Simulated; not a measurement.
## λ, α²F and ρ(T) of Zr2Ni (I4/mcm)

The plan: relax Zr2Ni (I4/mcm), check its phonons, and, if the lattice is stable, compute its Eliashberg function and ρ(T).

Main program and level: unnamed code; DFT LDA, scalar-relativistic, plane waves, PAW; PAW set soft_1.

Report form: the programs' logs are mostly left out.

In doubt: the program doubts the meshes or the phonons of the coupling sums (step 8), which bears on λ, Tc and transport values.

## (1) Set-up

It takes space group I4/mcm (No. 140, tetragonal). The conventional cell has a = 6.487 Å, b = 6.487 Å, c = 5.266 Å, α = 90.00°, β = 90.00°, γ = 90.00°. Zr has 4 Ni at 2.76 Å and 3 Zr at 3.01 to 3.07 Å nearest. Nearest to Ni lie 2 Ni at 2.63 Å and 8 Zr at 2.76 Å. Farther neighbours are not listed.

## (2) Quick single point

A single point on a coarse mesh shows the starting pressure, whether the crystal is a metal and what a step costs.

Contents of input.yaml:

```yaml
crystal:
  lattice:
    - [-3.24375, 3.24375, 2.6328]
    - [3.24375, -3.24375, 2.6328]
    - [3.24375, 3.24375, -2.6328]
  atoms:
    - { symbol: Zr, position: [0.6641, 0.1641, 0.8282] }
    - { symbol: Zr, position: [0.1641, 0.3359, 0.5] }
    - { symbol: Zr, position: [0.3359, 0.8359, 0.1718] }
    - { symbol: Zr, position: [0.8359, 0.6641, 0.5] }
    - { symbol: Ni, position: [0.25, 0.25, 0.0] }
    - { symbol: Ni, position: [0.75, 0.75, 0.0] }
kpoints:
  mp_grid: { grid: [4, 4, 4] }
hamiltonian:
  xc: lda
  pseudopotentials: { kind: paw, paw: { folder: soft_1 }, xc_functional: pbe }
scf:
  occupations: { method: gaussian, width: 0.1 }
output:
  forces: true
  stress: true
  eigenvalues: true
```

Run with:

```
dft run input.yaml --threads 8 --pin off --max-ram 20480MiB --backend cpu --events-out ev --progress --plain --runs-dir out
```

It took 0.74 s on 8 threads of Arm Neoverse V2, shared host; peak memory 0.54 GiB.

This run has no spin polarisation, although Ni can carry a moment.

This step gave:

- pressure: -8.655 GPa
- volume per atom: 18.47 Å³/atom
- metallic on mesh: yes
- gap on the k-mesh: 0 eV

The start is at -8.7 GPa on this mesh and has no gap.

## (3) Rough relaxation

Large forces or a large pressure at the start call for a first relaxation with loose thresholds.

Changes to input.yaml since step 2:

```diff
@@ -13,3 +13,3 @@
 kpoints:
-  mp_grid: { grid: [4, 4, 4] }
+  mp_grid: { grid: [6, 6, 6] }
 hamiltonian:
@@ -23 +23,6 @@
   eigenvalues: true
+relax:
+  adjacent_minimum: "off"
+  f_tol: 0.05
+  max_steps: 80
+  cell: { stress_tol: 0.5 }
```

Wall time 7.1 s (8 threads); peak memory 0.62 GiB.

The steps of the relaxation:

```csv
step,energy less that of the first step (eV),largest force component (eV/Å),pressure (GPa),volume (Å³)
1,0.0000,0.0250,-8.82,110.81
2,0.0486,0.3153,11.22,95.88
3,-0.2262,0.0306,-1.02,103.80
4,-0.2317,0.0140,-0.10,103.01
5*,-0.2309,0.0140,-0.11,103.01
```

Relaxation steps marked * repeat the geometry before them on a plane-wave basis chosen anew for their cell, so energy and pressure can jump there. Relaxation step 2 was tried and not accepted.

Forces are held to the 16 operations that the run works with; a distortion that breaks them can't arise in this run.

```csv
"conventional cell, symmetrised",before,after,change
a (Å),6.487,6.354,-2.1 %
b (Å),6.487,6.354,-2.1 %
c (Å),5.266,5.102,-3.1 %
volume (Å³/atom),18.47,17.17,-7.0 %
```

The atoms that moved most (Å, as changes of fractional coordinates times the final cell):

```csv
atom,dx,dy,dz,length
Zr1,-0.010,-0.010,0.000,0.014
Zr2,0.010,-0.010,0.000,0.014
Zr3,0.010,0.010,0.000,0.014
Zr4,-0.010,0.010,0.000,0.014
```

Final coordinates:

```xyz
6
Lattice="-3.1771 3.1771 2.5512 3.1771 -3.1771 2.5512 3.1771 3.1771 -2.5512" Properties=species:S:1:pos:R:3 pbc="T T T"
Zr    1.0332    4.2102    0.0000
Zr    2.1439    1.0332    0.0000
Zr    2.1439   -1.0332    2.5512
Zr    1.0332    2.1439    2.5512
Ni    0.0000    0.0000    1.2756
Ni    0.0000    0.0000    3.8269
```

This step gave:

* pressure: -0.1078 GPa
* volume per atom: 17.17 Å³/atom

The largest force is now 0.014 eV/Å and the largest stress component 0.44 GPa.

## (4) Relaxing cell and atoms

Lattice constant and positions set the bands and the force constants, so the cell is relaxed first.

input.yaml, the sections that differ from step 3:

```yaml
crystal:
  lattice:
    - [-3.1770640617, 3.1770640617, 2.5512334134]
    - [3.1770640617, -3.1770640617, 2.5512334134]
    - [3.1770640617, 3.1770640617, -2.5512334134]
  atoms:
    - { symbol: Zr, position: [0.6625970049, 0.1625970049, 0.8251940098] }
    - { symbol: Zr, position: [0.1625970049, 0.3374029951, 0.5] }
    - { symbol: Zr, position: [0.3374029951, 0.8374029951, 0.1748059902] }
    - { symbol: Zr, position: [0.8374029951, 0.6625970049, 0.5] }
    - { symbol: Ni, position: [0.25, 0.25, 0.0] }
    - { symbol: Ni, position: [0.75, 0.75, 0.0] }
relax:
  adjacent_minimum: "off"
  f_tol: 0.005
  max_steps: 80
  cell: { stress_tol: 0.05 }
# kpoints, hamiltonian, scf, output: as in step 3
```

It took 7.4 s on 8 threads; peak memory 0.6 GiB; 53 s of CPU time.

Step by step:

```csv
step,energy less that of the first step (eV),largest force component (eV/Å),pressure (GPa),volume (Å³)
1,0.0000,0.0140,-0.11,103.01
2,-0.0001,0.0386,-0.06,103.00
3,-0.0007,0.0012,0.11,102.82
4,-0.0007,0.0026,-0.08,102.95
5,-0.0007,0.0000,0.00,102.90
6,-0.0007,0.0000,0.00,102.90
```

The log counts 1 steps on a newly chosen plane-wave basis, not all of them marked here; energy and pressure can jump at such steps.

```csv
"conventional cell, symmetrised",before,after,change
a (Å),6.354,6.365,+0.2 %
b (Å),6.354,6.365,+0.2 %
c (Å),5.102,5.080,-0.4 %
volume (Å³/atom),17.17,17.15,-0.1 %
```

Final coordinates:

```xyz
6
Lattice="-3.1825 3.1825 2.5399 3.1825 -3.1825 2.5399 3.1825 3.1825 -2.5399" Properties=species:S:1:pos:R:3 pbc="T T T"
Zr    1.0352    4.2176    0.0000
Zr    2.1473    1.0352    0.0000
Zr    2.1473   -1.0352    2.5399
Zr    1.0352    2.1473    2.5399
Ni    0.0000    0.0000    1.2700
Ni    0.0000    0.0000    3.8099
```

Numbers from this step:

| Item | Value |
| --- | --- |
| pressure | -6.28e-5 GPa |
| volume per atom | 17.15 Å³/atom |

The largest force is now 9.3e-6 eV/Å and the largest stress component 0.0019 GPa.

## (5) Tight relaxation

No force is left; the cell is relaxed once more with another smearing and tight thresholds.

Contents of input.yaml:

```yaml
crystal:
  lattice:
    - [-3.1824741598, 3.1824741598, 2.5399360005]
    - [3.1824741598, -3.1824741598, 2.5399360005]
    - [3.1824741598, 3.1824741598, -2.5399360005]
  atoms:
    - { symbol: Zr, position: [0.6626346058, 0.1626346058, 0.8252692117] }
    - { symbol: Zr, position: [0.1626346058, 0.3373653942, 0.5] }
    - { symbol: Zr, position: [0.3373653942, 0.8373653942, 0.1747307883] }
    - { symbol: Zr, position: [0.8373653942, 0.6626346058, 0.5] }
    - { symbol: Ni, position: [0.25, 0.25, 0.0] }
    - { symbol: Ni, position: [0.75, 0.75, 0.0] }
kpoints:
  mp_grid: { grid: [8, 8, 8] }
hamiltonian:
  xc: lda
  pseudopotentials: { kind: paw, paw: { folder: soft_1 }, xc_functional: pbe }
scf:
  occupations: { method: methfessel_paxton, width: 0.2 }
output:
  forces: true
  stress: true
  eigenvalues: true
relax:
  adjacent_minimum: "off"
  f_tol: 0.001
  max_steps: 60
  cell: { stress_tol: 0.01 }
```

The job ended after 13 s (8 threads; peak memory 0.68 GiB; 1.7 min of CPU time).

Little changed from the start: no atom moved by 0.005 Å and no cell edge by 0.1 %.

Numbers from this step:

```
pressure        : -1.45e-4 GPa
volume per atom : 17.16 Å³/atom
```

The largest force is now 6.4e-6 eV/Å and the largest stress component 0.0014 GPa, small enough for phonons.

## (6) Phonons: q 2×2×2, k 4×4×4

Before any scattering is computed, the phonons show whether the structure is a minimum.

Contents of input.yaml:

```yaml
crystal:
  lattice:
    - [-3.1830163741, 3.1830163741, 2.5398883523]
    - [3.1830163741, -3.1830163741, 2.5398883523]
    - [3.1830163741, 3.1830163741, -2.5398883523]
  atoms:
    - { symbol: Zr, position: [0.6629681653, 0.1629681653, 0.8259363306] }
    - { symbol: Zr, position: [0.1629681653, 0.3370318347, 0.5] }
    - { symbol: Zr, position: [0.3370318347, 0.8370318347, 0.1740636694] }
    - { symbol: Zr, position: [0.8370318347, 0.6629681653, 0.5] }
    - { symbol: Ni, position: [0.25, 0.25, 0.0] }
    - { symbol: Ni, position: [0.75, 0.75, 0.0] }
kpoints:
  mp_grid: { grid: [4, 4, 4] }
hamiltonian:
  xc: lda
  pseudopotentials: { kind: paw, paw: { folder: soft_1 }, xc_functional: pbe }
scf:
  occupations: { method: methfessel_paxton, width: 0.2 }
output:
  eigenvalues: true
phonons:
  method: dfpt
  qmesh: [2, 2, 2]
  temperatures: { t_max: 1000, t_step: 50 }
  qpath:
    path:
      - [[0.0, 0.0, 0.0], [0.0, 0.0, 0.5], [-0.5, 0.5, 0.5], [0.0, 0.0, 0.0], [0.40918111, 0.40918111, -0.40918111]]
      - [[-0.40918111, 0.59081889, 0.40918111], [-0.5, 0.5, 0.5]]
      - [[0.0, 0.0, 0.5], [0.25, 0.25, 0.25], [0.0, 0.5, 0.0], [0.0, 0.0, 0.0]]
    npoints: 10
```

It took 52 s on 8 threads; peak memory 1 GiB.

Numbers from this step:

```
zero point energy                                                              : 0.1559 eV/cell
share of imaginary modes in the plain interpolation between solved wavevectors : 0.0017
highest frequency, solved or plainly interpolated                              : 232.6 cm⁻¹
Debye temperature (second moment)                                              : 275 K
```

Solved on the 2×2×2 mesh alone; all other wavevectors are interpolated. Phonon branches along the path, in cm⁻¹:

```csv
point,branch 1,branch 2,branch 3,branch 4,branch 15,branch 16,branch 17,branch 18
Γ,0,0,0,102,193,202,202,229
halfway,26,33,83,97,194,200,203,231
X,60,72,75,85,177,203,205,232
halfway,46,62,73,74,182,195,202,232
M,51,51,69,76,192,192,198,233
halfway,-23,36,90,101,195,196,201,232
Γ,0,0,0,102,193,202,202,229
halfway,40,40,100,110,183,200,206,206
Z,62,62,76,81,194,195,195,226
jump to Z0,62,62,76,81,194,195,195,226
halfway,54,54,71,77,193,193,197,231
M,51,51,69,76,192,192,198,233
jump to X,60,72,75,85,177,203,205,232
halfway,72,82,83,94,180,198,204,221
P,94,94,100,100,192,192,196,196
halfway,82,82,94,94,192,192,200,200
N,72,72,88,88,193,193,202,202
halfway,28,41,87,105,193,202,204,218
Γ,0,0,0,102,193,202,202,229
```

Among the solved wavevectors the lowest mode, translations apart, is 51.2 cm⁻¹, so these are real on this k mesh.

## (7) Resistivity: q 2×2×2, k 4×4×4, scattering 8×8×8

A first run on coarse meshes.

Changes to input.yaml since step 6:

```diff
@@ -31 +31,6 @@
     npoints: 10
+  electrical_resistivity:
+    mesh: [8, 8, 8]
+    temperatures: [20.0, 50.0, 80.0, 100.0, 150.0, 200.0, 273.0, 300.0, 400.0, 500.0, 600.0, 800.0]
+  superconductivity: { mesh: [8, 8, 8], eliashberg_equations: false }
+  electron_occupations: "off"
```

Elapsed: 62 s, on 8 threads; peak memory 1.1 GiB.

The run ended with an error.

The program's message: “electrical resistivity: the mode of lowest frequency at the wavevector [0.2500, -0.2500, 0.2500] is imaginary, -22.97 cm⁻¹ (written negative): every mode at the wavevectors of the force constants' own …”

The run stops because a mode is imaginary on the scattering mesh, where no scattering rate is defined; denser k meshes, other smearings and, between solved wavevectors, finer q meshes show whether the instability is real.

## (8) Resistivity: q 2×2×2, k 6×6×6, scattering 8×8×8

The next rung changes the k mesh of the density and its response.

Changes to input.yaml since step 7:

```diff
@@ -13,3 +13,3 @@
 kpoints:
-  mp_grid: { grid: [4, 4, 4] }
+  mp_grid: { grid: [6, 6, 6] }
 hamiltonian:
@@ -34,3 +34,2 @@
     temperatures: [20.0, 50.0, 80.0, 100.0, 150.0, 200.0, 273.0, 300.0, 400.0, 500.0, 600.0, 800.0]
-  superconductivity: { mesh: [8, 8, 8], eliashberg_equations: false }
-  electron_occupations: "off"
+  superconductivity: { mesh: [8, 8, 8] }
```

It took 8.3 min on 8 threads; peak memory 7.3 GiB.

This step gave:

```
zero point energy                                                              : 0.1682 eV/cell
share of imaginary modes in the plain interpolation between solved wavevectors : 0
highest frequency, solved or plainly interpolated                              : 235.9 cm⁻¹
Debye temperature (second moment)                                              : 293 K
resistivity at 300 K                                                           : 65.85 μΩ cm, mean of the axes
coupling constant λ                                                            : 0.6978
density of states at the Fermi level                                           : 3.189 states/eV a spin and cell
log mean phonon energy ħω_log                                                  : 14.51 meV
transport coupling constant λ_tr                                               : 0.6967, 0.6967, 0.7254 (xx, yy, zz)
Drude plasma energy                                                            : 3.458, 3.458, 3.282 eV (xx, yy, zz)
resistivity times mean free path                                               : 13.28, 13.28, 12.29 × 10⁻¹⁶ Ω m² (xx, yy, zz)
second-moment phonon energy ħω₂                                                : 16.91 meV
```

Phonon-limited, linearised Boltzmann equation on a 8x8x8 mesh. Resistivity against temperature; values in μΩ cm:

```csv
temperature (K),along x,along z
20,0.200,0.189
50,3.89,4.30
80,11.2,12.8
100,16.6,19.1
150,29.4,34.1
200,41.2,47.7
273,57.2,65.6
300,62.9,71.8
400,83.1,93.1
500,103,113
600,122,131
800,159,166
```

The program warns of modes at or below zero frequency in the interpolation and leaves them out of its thermodynamic sums. By its own test the run is not converged in the mesh. λ = 0.698 and 65.8 μΩ cm at 300 K. The run's own test puts 19 % between its two finest meshes on the component of the resistivity at 300 K that moves most, so it is not converged.

(Continued in part 2 of 2.)

[Logs are printed without paths, hosts, clocks, repeated set-up lines and the standing remarks that a program may print on its own settings, such as how far it seeks lower states.]

[Hosts, paths, dates, database ids (printed as entryN), source tags and the programs' standing remarks are cut or masked in the printed files.]
